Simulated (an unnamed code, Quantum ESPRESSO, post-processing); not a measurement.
# 1T-SiS2, layer by layer, part 5 of 8

What does each added layer of 1T-SiS2 bring in screening, and what does it do to the gap?

Quantum ESPRESSO 7.5; plane-wave DFT, RPBE, GBRV ultrasoft pseudopotentials made under PBE; geometry by the unnamed code with PAW datasets.

So far. Step 7 (Band structure, 1 layer: no field): Along this path the valence top lies between Γ and M and the conduction bottom at M. Step 13 (Electrostatic potential, 2 layers): The slope in the vacuum is 0.100 eV/Å for an applied 0.10 V/Å, as it should be.

### Step 14. Band structure, 2 layers: no field

File n2.f0.bands.in:

```
&control
  prefix = 'n2.f0.bands'
  outdir = './out'
  pseudo_dir = './pseudo'
  calculation = 'bands'
  tefield = .true.
  dipfield = .true.
/
&system
  ibrav = 0
  nat = 6
  ntyp = 2
  ecutwfc = 40
  ecutrho = 200
  input_dft = 'rpbe'
  occupations = 'smearing'
  smearing = 'fd'
  degauss = 0.004
  edir = 3
  emaxpos = 0.97
  eopreg = 0.04
  eamp = 0.0
  nbnd = 20
/
&electrons
  conv_thr = 1e-07
  mixing_beta = 0.4
  electron_maxstep = 120
  mixing_mode = 'local-TF'
/
ATOMIC_SPECIES
  S   32.0600  s_pbe_v1.4.uspp.F.UPF
  Si  28.0850  si_pbe_v1.uspp.F.UPF
CELL_PARAMETERS angstrom
  3.27012317570822 0.00000000000000 0.00000000000000
  -1.63506158785411 2.83200974366756 -0.00000000000000
  0.00000000000000 -0.00000000000000 23.87770876400000
ATOMIC_POSITIONS crystal
  S   0.666666666667 0.333333333333 0.323693984844
  Si  -0.000000000000 -0.000000000000 0.379197583078
  S   0.333333333333 0.666666666667 0.434611342065
  S   0.666666666667 0.333333333333 0.565388707610
  Si  0.000000000000 -0.000000000000 0.620802311698
  S   0.333333333333 0.666666666667 0.676306070704
K_POINTS crystal_b
4
  0.0000000000 0.0000000000 0.0000000000 12
  0.5000000000 0.0000000000 0.0000000000 12
  0.3333333333 0.3333333333 0.0000000000 12
  0.0000000000 0.0000000000 0.0000000000 1
```

Launch:

```
$ cp -r out/n2.f0.save out/n2.f0.bands.save
$ cp out/n2.f0.xml out/n2.f0.bands.xml
$ OMP_NUM_THREADS=1 mpirun -n 4 pw.x -nk 4 -in n2.f0.bands.in > n2.f0.bands.out
```

Log:

```text
[banner, memory and clock lines left out]
Program PWSCF v.7.5 starts

          URL

     Presently no symmetry can be used with electric field

     IMPORTANT: XC functional enforced from input :
     Exchange-correlation= RPBE
                           (   1   4  44   4   0   0   0)
     Any further DFT definition will be discarded
     Please, verify this is what you really want

     Atomic positions and unit cell read from directory:
     ./out/n2.f0.bands.save/

     G-vector sticks info

     bravais-lattice index     =            0
     lattice parameter (alat)  =       6.1796  a.u.
     unit-cell volume          =    1492.2724 (a.u.)^3
     number of atoms/cell      =            6
     number of atomic types    =            2
     number of electrons       =        32.00
     number of Kohn-Sham states=           20
     kinetic-energy cutoff     =      40.0000  Ry
     charge density cutoff     =     200.0000  Ry
     Exchange-correlation= RPBE
                           (   1   4  44   4   0   0   0)

     celldm(1)=   6.179637  celldm(2)=   0.000000  celldm(3)=   0.000000
     celldm(4)=   0.000000  celldm(5)=   0.000000  celldm(6)=   0.000000

     crystal axes: (cart. coord. in units of alat)
               a(1) = (   1.000000   0.000000   0.000000 )
               a(2) = (  -0.500000   0.866025  -0.000000 )
               a(3) = (   0.000000  -0.000000   7.301777 )

     reciprocal axes: (cart. coord. in units 2 pi/alat)
               b(1) = (  1.000000  0.577350  0.000000 )
               b(2) = ( -0.000000  1.154701  0.000000 )
               b(3) = ( -0.000000  0.000000  0.136953 )

     PseudoPot. # 1 for S  read from file:
     ./pseudo/s_pbe_v1.4.uspp.F.UPF
     Pseudo is Ultrasoft + core correction, Zval =  6.0
     Generated by new atomic code, or converted to UPF format
     Using radial grid of  907 points,  6 beta functions with:
                l(1) =   0
                l(2) =   0
                l(3) =   1
                l(4) =   1
                l(5) =   2
                l(6) =   2
     Q(r) pseudized with  8 coefficients,  rinner =    1.300   1.300   1.300
                                                       1.300   1.300

     PseudoPot. # 2 for Si read from file:
     ./pseudo/si_pbe_v1.uspp.F.UPF
     Pseudo is Ultrasoft + core correction, Zval =  4.0
     Generated by new atomic code, or converted to UPF format
     Using radial grid of  899 points,  6 beta functions with:
                l(1) =   0
                l(2) =   0
                l(3) =   1
                l(4) =   1
                l(5) =   2
                l(6) =   2
     Q(r) pseudized with  8 coefficients,  rinner =    0.900   0.900   0.900
                                                       0.900   0.900

     atomic species   valence    mass     pseudopotential
     S                 6.00    32.06000     S ( 1.00)
     Si                4.00    28.08500     Si( 1.00)

     No symmetry found

   Cartesian axes

     site n.     atom                  positions (alat units)
         1        S      tau(   1) = (   0.5000000   0.2886751   2.3635412  )
         2        Si     tau(   2) = (   0.0000000  -0.0000000   2.7688160  )
         3        S      tau(   3) = (  -0.0000000   0.5773503   3.1734349  )
         4        S      tau(   4) = (   0.5000000   0.2886751   4.1283420  )
         5        Si     tau(   5) = (   0.0000000   0.0000000   4.5329598  )
         6        S      tau(   6) = (  -0.0000000   0.5773503   4.9382358  )

     number of k points=    37  Fermi-Dirac smearing, width (Ry)=  0.0040
                       cart. coord. in units 2pi/alat
        k(    1) = (   0.0000000   0.0000000   0.0000000), wk =   0.0540541
        k(    2) = (   0.0416667   0.0240563   0.0000000), wk =   0.0540541
        k(    3) = (   0.0833333   0.0481125   0.0000000), wk =   0.0540541
        k(    4) = (   0.1250000   0.0721688   0.0000000), wk =   0.0540541
        k(    5) = (   0.1666667   0.0962250   0.0000000), wk =   0.0540541
        k(    6) = (   0.2083333   0.1202813   0.0000000), wk =   0.0540541
        k(    7) = (   0.2500000   0.1443376   0.0000000), wk =   0.0540541
        k(    8) = (   0.2916667   0.1683938   0.0000000), wk =   0.0540541
        k(    9) = (   0.3333333   0.1924501   0.0000000), wk =   0.0540541
        k(   10) = (   0.3750000   0.2165064   0.0000000), wk =   0.0540541
        k(   11) = (   0.4166667   0.2405626   0.0000000), wk =   0.0540541
        k(   12) = (   0.4583333   0.2646189   0.0000000), wk =   0.0540541
        k(   13) = (   0.5000000   0.2886751   0.0000000), wk =   0.0540541
        k(   14) = (   0.4861111   0.3127314   0.0000000), wk =   0.0540541
        k(   15) = (   0.4722222   0.3367877   0.0000000), wk =   0.0540541
        k(   16) = (   0.4583333   0.3608439   0.0000000), wk =   0.0540541
        k(   17) = (   0.4444444   0.3849002   0.0000000), wk =   0.0540541
        k(   18) = (   0.4305556   0.4089564   0.0000000), wk =   0.0540541
        k(   19) = (   0.4166667   0.4330127   0.0000000), wk =   0.0540541
        k(   20) = (   0.4027778   0.4570690   0.0000000), wk =   0.0540541
        k(   21) = (   0.3888889   0.4811252   0.0000000), wk =   0.0540541
        k(   22) = (   0.3750000   0.5051815   0.0000000), wk =   0.0540541
        k(   23) = (   0.3611111   0.5292377   0.0000000), wk =   0.0540541
        k(   24) = (   0.3472222   0.5532940   0.0000000), wk =   0.0540541
        k(   25) = (   0.3333333   0.5773503   0.0000000), wk =   0.0540541
        k(   26) = (   0.3055556   0.5292377   0.0000000), wk =   0.0540541
        k(   27) = (   0.2777778   0.4811252   0.0000000), wk =   0.0540541
        k(   28) = (   0.2500000   0.4330127   0.0000000), wk =   0.0540541
        k(   29) = (   0.2222222   0.3849002   0.0000000), wk =   0.0540541
        k(   30) = (   0.1944444   0.3367877   0.0000000), wk =   0.0540541
        k(   31) = (   0.1666667   0.2886751   0.0000000), wk =   0.0540541
        k(   32) = (   0.1388889   0.2405626   0.0000000), wk =   0.0540541
        k(   33) = (   0.1111111   0.1924501   0.0000000), wk =   0.0540541
        k(   34) = (   0.0833333   0.1443376   0.0000000), wk =   0.0540541
        k(   35) = (   0.0555556   0.0962250   0.0000000), wk =   0.0540541
        k(   36) = (   0.0277778   0.0481125   0.0000000), wk =   0.0540541
        k(   37) = (   0.0000000   0.0000000   0.0000000), wk =   0.0540541

     Dense  grid:    71099 G-vectors     FFT dimensions: (  27,  27, 216)

     Smooth grid:    51169 G-vectors     FFT dimensions: (  25,  25, 192)

     The potential is recalculated from file :
     ./out/n2.f0.bands.save/charge-density

[...]
-2.8090  -2.6207  -2.3710  -2.3341  -1.4027  -0.7380  -0.3979  -0.3207
     2.6626   2.8261   5.3846   5.6208

          k = 0.2917 0.1684 0.0000 (  6375 PWs)   bands (ev):

   -14.3349 -14.2835 -12.2326 -12.1184  -6.3307  -6.2016  -4.9574  -4.7191
    -3.1941  -2.8750  -2.6105  -2.5729  -1.3295  -0.7861  -0.5131  -0.4290
     2.2696   2.4371   5.1838   5.5131

          k = 0.3333 0.1925 0.0000 (  6375 PWs)   bands (ev):

   -13.9847 -13.9350 -12.0902 -11.9935  -6.8654  -6.7711  -5.1932  -5.0418
    -3.3837  -2.9430  -2.8116  -2.7736  -1.2751  -0.8744  -0.6242  -0.5349
     1.9239   2.0846   5.0172   5.3788

          k = 0.3750 0.2165 0.0000 (  6373 PWs)   bands (ev):

   -13.6120 -13.5646 -12.0004 -11.9260  -7.3608  -7.2794  -5.4926  -5.3620
    -3.3701  -2.9711  -2.9326  -2.8770  -1.2500  -1.0028  -0.7201  -0.6270
     1.6418   1.7813   4.9168   5.2515

          k = 0.4167 0.2406 0.0000 (  6378 PWs)   bands (ev):

   -13.2361 -13.1923 -11.9949 -11.9457  -7.7415  -7.6614  -5.7909  -5.6504
    -3.2399  -3.0864  -3.0477  -2.7550  -1.2596  -1.1510  -0.7933  -0.6978
     1.4374   1.5415   4.8796   5.1110

          k = 0.4583 0.2646 0.0000 (  6366 PWs)   bands (ev):

   -12.8990 -12.8593 -12.0813 -12.0543  -7.9731  -7.8897  -6.0039  -5.8562
    -3.1562  -3.1174  -3.0969  -2.6458  -1.3221  -1.2461  -0.8391  -0.7421
     1.3198   1.3813   4.8696   4.9967

          k = 0.5000 0.2887 0.0000 (  6400 PWs)   bands (ev):

   -12.7292 -12.6914 -12.1633 -12.1468  -8.0494  -7.9640  -6.0809  -5.9312
    -3.1795  -3.1407  -3.0341  -2.6022  -1.3717  -1.2659  -0.8546  -0.7572
     1.2863   1.3203   4.8648   4.9568

          k = 0.4861 0.3127 0.0000 (  6380 PWs)   bands (ev):

   -12.7232 -12.6855 -12.1585 -12.1421  -8.0488  -7.9648  -6.0726  -5.9229
    -3.2419  -3.2176  -3.0284  -2.6126  -1.3643  -1.2458  -0.8839  -0.7993
     1.3505   1.3793   4.9160   5.0016

          k = 0.4722 0.3368 0.0000 (  6394 PWs)   bands (ev):

   -12.7051 -12.6678 -12.1445 -12.1282  -8.0476  -7.9677  -6.0479  -5.8981
    -3.4110  -3.4099  -3.0308  -2.6493  -1.3477  -1.2016  -0.9620  -0.9129
     1.5297   1.5468   5.0499   5.1167

          k = 0.4583 0.3608 0.0000 (  6402 PWs)   bands (ev):

   -12.6753 -12.6386 -12.1219 -12.1059  -8.0471  -7.9741  -6.0067  -5.8569
    -3.6719  -3.6489  -3.0492  -2.7235  -1.3336  -1.1940  -1.0619  -1.0366
     1.7889   1.7970   5.2226   5.2415

          k = 0.4444 0.3849 0.0000 (  6398 PWs)   bands (ev):

   -12.6342 -12.5984 -12.0920 -12.0766  -8.0495  -7.9864  -5.9494  -5.7993
    -3.9654  -3.9186  -3.0913  -2.8464  -1.3371  -1.3355  -1.1470  -1.0386
     2.0822   2.0944   5.3379   5.4239

          k = 0.4306 0.4090 0.0000 (  6386 PWs)   bands (ev):

   -12.5825 -12.5479 -12.0569 -12.0423  -8.0578  -8.0072  -5.8761  -5.7258
    -4.2608  -4.1905  -3.1704  -3.0233  -1.5161  -1.3590  -1.1905  -1.0041
     2.3606   2.4014   5.4490   5.6767

          k = 0.4167 0.4330 0.0000 (  6378 PWs)   bands (ev):

   -12.5210 -12.4880 -12.0193 -12.0059  -8.0753  -8.0396  -5.7873  -5.6366
    -4.5358  -4.4424  -3.3004  -3.2497  -1.6593  -1.3819  -1.2060  -0.9750
     2.5801   2.6838   5.6155   5.9668

          k = 0.4028 0.4571 0.0000 (  6364 PWs)   bands (ev):

   -12.4508 -12.4199 -11.9829 -11.9713  -8.1045  -8.0849  -5.6839  -5.5324
    -4.7737  -4.6578  -3.5121  -3.4856  -1.7446  -1.3841  -1.2167  -0.9567
     2.7163   2.9158   5.8417   5.9803

          k = 0.3889 0.4811 0.0000 (  6362 PWs)   bands (ev):

   -12.3734 -12.3452 -11.9527 -11.9435  -8.1459  -8.1421  -5.5671  -5.4142
    -4.9625  -4.8257  -3.7934  -3.7151  -1.7715  -1.3661  -1.2320  -0.9514
     2.7739   3.0843   5.8849   6.0810

          k = 0.3750 0.5052 0.0000 (  6362 PWs)   bands (ev):

   -12.2906 -12.2656 -11.9344 -11.9286  -8.2060  -8.1960  -5.4395  -5.2842
    -5.0952  -4.9405  -4.0768  -3.9686  -1.7512  -1.3447  -1.2456  -0.9609
     2.7778   3.1897   5.8405   6.1570

          k = 0.3611 0.5292 0.0000 (  6386 PWs)   bands (ev):

   -12.2046 -12.1837 -11.9351 -11.9335  -8.2670  -8.2470  -5.3078  -5.1706
    -5.1473  -5.0018  -4.3444  -4.2228  -1.6962  -1.3642  -1.2223  -0.9873
     2.7568   3.2434   5.8523   6.1663

          k = 0.3472 0.5533 0.0000 (  6376 PWs)   bands (ev):

   -12.1182 -12.1024 -11.9649 -11.9613  -8.3126  -8.2869  -5.1932  -5.1914
    -5.0228  -5.0139  -4.5655  -4.4449  -1.6168  -1.4291  -1.1646  -1.0320
     2.7338   3.2627   5.9159   6.1223

          k = 0.3333 0.5774 0.0000 (  6384 PWs)   bands (ev):

   -12.0431 -12.0431 -12.0103 -12.0103  -8.3303  -8.3028  -5.1649  -5.1649
    -4.9847  -4.9847  -4.6622  -4.5491  -1.5207  -1.5207  -1.0951  -1.0951
     2.7240   3.2656   6.0222   6.0222

          k = 0.3056 0.5292 0.0000 (  6378 PWs)   bands (ev):

   -12.2688 -12.2457 -11.8871 -11.8814  -8.2463  -8.2233  -5.4162  -5.2594
    -4.9961  -4.8308  -4.4133  -4.2869  -1.7549  -1.3290  -1.2418  -0.9527
     2.7710   3.2748   5.7284   6.2968

          k = 0.2778 0.4811 0.0000 (  6370 PWs)   bands (ev):

   -12.6266 -12.5922 -11.8093 -11.7828  -7.9886  -7.9731  -5.6308  -5.4946
    -4.7344  -4.6071  -3.9904  -3.8579  -2.0052  -1.5059  -1.0483  -0.8358
     2.9066   3.3249   5.4547   6.0750

          k = 0.2500 0.4330 0.0000 (  6386 PWs)   bands (ev):

   -13.0563 -13.0142 -11.8095 -11.7583  -7.5831  -7.5723  -5.6655  -5.5525
    -4.4362  -4.3934  -3.5145  -3.3779  -2.1841  -1.7105  -0.8290  -0.7716
     3.0948   3.4070   5.2995   5.7765

          k = 0.2222 0.3849 0.0000 (  6374 PWs)   bands (ev):

   -13.5090 -13.4622 -11.8923 -11.8160  -7.0756  -7.0616  -5.4993  -5.4088
    -4.2702  -4.1666  -3.0139  -2.8707  -2.1917  -1.8244  -0.7732  -0.6522
     3.2856   3.4881   5.2925   5.5900

          k = 0.1944 0.3368 0.0000 (  6386 PWs)   bands (ev):

   -13.9501 -13.9004 -12.0420 -11.9433  -6.5278  -6.4906  -5.1452  -5.0724
    -4.2404  -3.9756  -2.5144  -2.3575  -1.9907  -1.7743  -0.8325  -0.5369
     3.4413   3.5460   5.4077   5.5162

          k = 0.1667 0.2887 0.0000 (  6374 PWs)   bands (ev):

   -14.3574 -14.3059 -12.2312 -12.1145  -6.0498  -5.9344  -4.6355  -4.5712
    -4.1578  -3.8269  -2.0540  -1.8649  -1.6487  -1.5507  -0.9160  -0.4860
     3.5612   3.5907   5.5009   5.5337

          k = 0.1389 0.2406 0.0000 (  6366 PWs)   bands (ev):

   -14.7168 -14.6643 -12.4316 -12.3014  -5.7981  -5.5170  -4.0106  -3.9399
    -3.8081  -3.5641  -1.7051  -1.4254  -1.2623  -1.2235  -0.9508  -0.4849
     3.6582   3.6812   5.4495   5.4827

          k = 0.1111 0.1925 0.0000 (  6338 PWs)   bands (ev):

   -15.0193 -14.9662 -12.6204 -12.4806  -5.7785  -5.3309  -3.2984  -3.2157
    -3.1745  -3.0567  -1.5732  -1.0736  -0.9086  -0.8855  -0.8290  -0.5028
     3.7849   3.8423   5.3105   5.3266

          k = 0.0833 0.1443 0.0000 (  6337 PWs)   bands (ev):

   -15.2594 -15.2058 -12.7811 -12.6347  -5.8560  -5.3084  -2.5337  -2.4415
    -2.4216  -2.3661  -1.5848  -0.8569  -0.6477  -0.6111  -0.6055  -0.4867
     3.9768   4.0450   5.1359   5.1744

          k = 0.0556 0.0962 0.0000 (  6383 PWs)   bands (ev):

   -15.4331 -15.3792 -12.9027 -12.7519  -5.9438  -5.3439  -1.9267  -1.6805
    -1.6588  -1.6304  -1.4819  -0.7957  -0.4875  -0.4506  -0.4363  -0.4086
     4.1730   4.1756   4.9715   4.9986

          k = 0.0278 0.0481 0.0000 (  6401 PWs)   bands (ev):

   -15.5381 -15.4842 -12.9782 -12.8250  -6.0059  -5.3805  -1.8271  -1.0303
    -1.0001  -0.9934  -0.9764  -0.7917  -0.4404  -0.4224  -0.3990  -0.3901
     4.0183   4.2114   4.7086   4.7293

          k = 0.0000 0.0000 0.0000 (  6379 PWs)   bands (ev):

   -15.5733 -15.5193 -13.0038 -12.8497  -6.0278  -5.3948  -1.8293  -0.8217
    -0.6344  -0.6344  -0.5979  -0.5979  -0.5330  -0.5330  -0.5244  -0.5244
     3.8668   4.1394   4.5217   4.5494

     XML data file, pseudopotentials, collected wavefunctions

Note: The following floating-point exceptions are signalling: IEEE_UNDERFLOW_FLAG
Note: The following floating-point exceptions are signalling: IEEE_UNDERFLOW_FLAG
Note: The following floating-point exceptions are signalling: IEEE_UNDERFLOW_FLAG
Note: The following floating-point exceptions are signalling: IEEE_UNDERFLOW_FLAG
[key lines of the parts left out:]
Dipole field          0.0000 Ry au,
```

Numbers from this step:

| Item | Value |
| --- | --- |
| dipole along the normal | 0 e·Å |
| valence top, on the run's zero | -0.1500 eV |
| conduction bottom, on the run's zero | 1.286 eV |
| gap by band count | 1.436 eV |

Band numbers count within the set of bands kept for display. Electronic bands along the path, in eV, zero at the highest filled level of the SCF mesh; v1 is the highest filled band, c1 the lowest empty one:

```
  point     v4     v3     v2     v1    c1    c2    c3    c4
      Γ  -0.37  -0.37  -0.36  -0.36  4.03  4.30  4.68  4.71
halfway  -1.24  -0.58  -0.24  -0.16  2.82  2.99  5.55  5.78
      M  -1.21  -1.10  -0.69  -0.60  1.45  1.48  5.03  5.12
halfway  -1.50  -1.22  -1.04  -0.81  2.74  2.85  5.78  6.13
      K  -1.36  -1.36  -0.93  -0.93  2.89  3.43  6.18  6.18
halfway  -1.49  -1.39  -0.75  -0.32  3.72  3.75  5.66  5.70
      Γ  -0.37  -0.37  -0.36  -0.36  4.03  4.30  4.68  4.71
```

Along this path the valence top lies between Γ and M and the conduction bottom at M.

### Step 15. Polarisability from the dipole between 0 and 0.1 V/A, 2 layers

This step gave:

| Quantity | Value |
| --- | --- |
| change of slope in the vacuum | 0.09999 eV/Å |
| polarisability a cell | 6.770 Å³ |
| sheet polarisability 4πα/A | 9.186 Å |

Change of the potential energy, second field less first against z:

z (Å), change of the potential energy, second field less first (eV) and a bar from the least value:
```
      0.0     -0.366 #######
      0.5     -0.684 
      1.0     -0.634 #
      1.5     -0.584 ##
      2.0     -0.534 ###
      2.5     -0.484 #####
      3.0     -0.434 ######
      3.5     -0.384 #######
      4.0     -0.334 ########
      4.5     -0.284 #########
      5.0     -0.234 ##########
      5.5     -0.186 ###########
      6.0     -0.141 ############
      6.5     -0.103 #############
      7.0     -0.079 ##############
      7.5     -0.069 ##############
      8.0     -0.066 ##############
      8.5     -0.065 ##############
      9.0     -0.059 ##############
      9.5     -0.052 ##############
     10.0     -0.051 ##############
     10.5     -0.049 ##############
     11.0     -0.041 ##############
     11.5     -0.023 ###############
     12.0      0.003 ###############
     12.5      0.029 ################
     13.0      0.043 ################
     13.5      0.050 #################
     14.0      0.051 #################
     14.5      0.054 #################
     15.0      0.062 #################
     15.5      0.066 #################
     16.0      0.067 #################
     16.5      0.072 #################
     17.0      0.085 #################
     17.5      0.113 ##################
     18.0      0.153 ###################
     18.5      0.200 ####################
     19.0      0.248 #####################
     19.5      0.298 ######################
     20.0      0.348 #######################
     20.5      0.398 ########################
     21.0      0.448 #########################
     21.5      0.498 ###########################
     22.0      0.548 ############################
     22.5      0.598 #############################
     23.0      0.648 ##############################
     23.5      0.177 ###################
```

(Part 5 of 8 ends here.)

[Logs are printed without paths, hosts, clocks, repeated set-up lines and the standing remarks that a program may print on its own settings, such as how far it seeks lower states.]

[Hosts, paths, dates, database ids (printed as entryN), source tags and the programs' standing remarks are cut or masked in the printed files.]

[Maps of the electrostatic potential energy from the unnamed code leave out the sawtooth potential of an applied field or a dipole correction, so their vacuum need not be flat; planar profiles and work functions include it.]
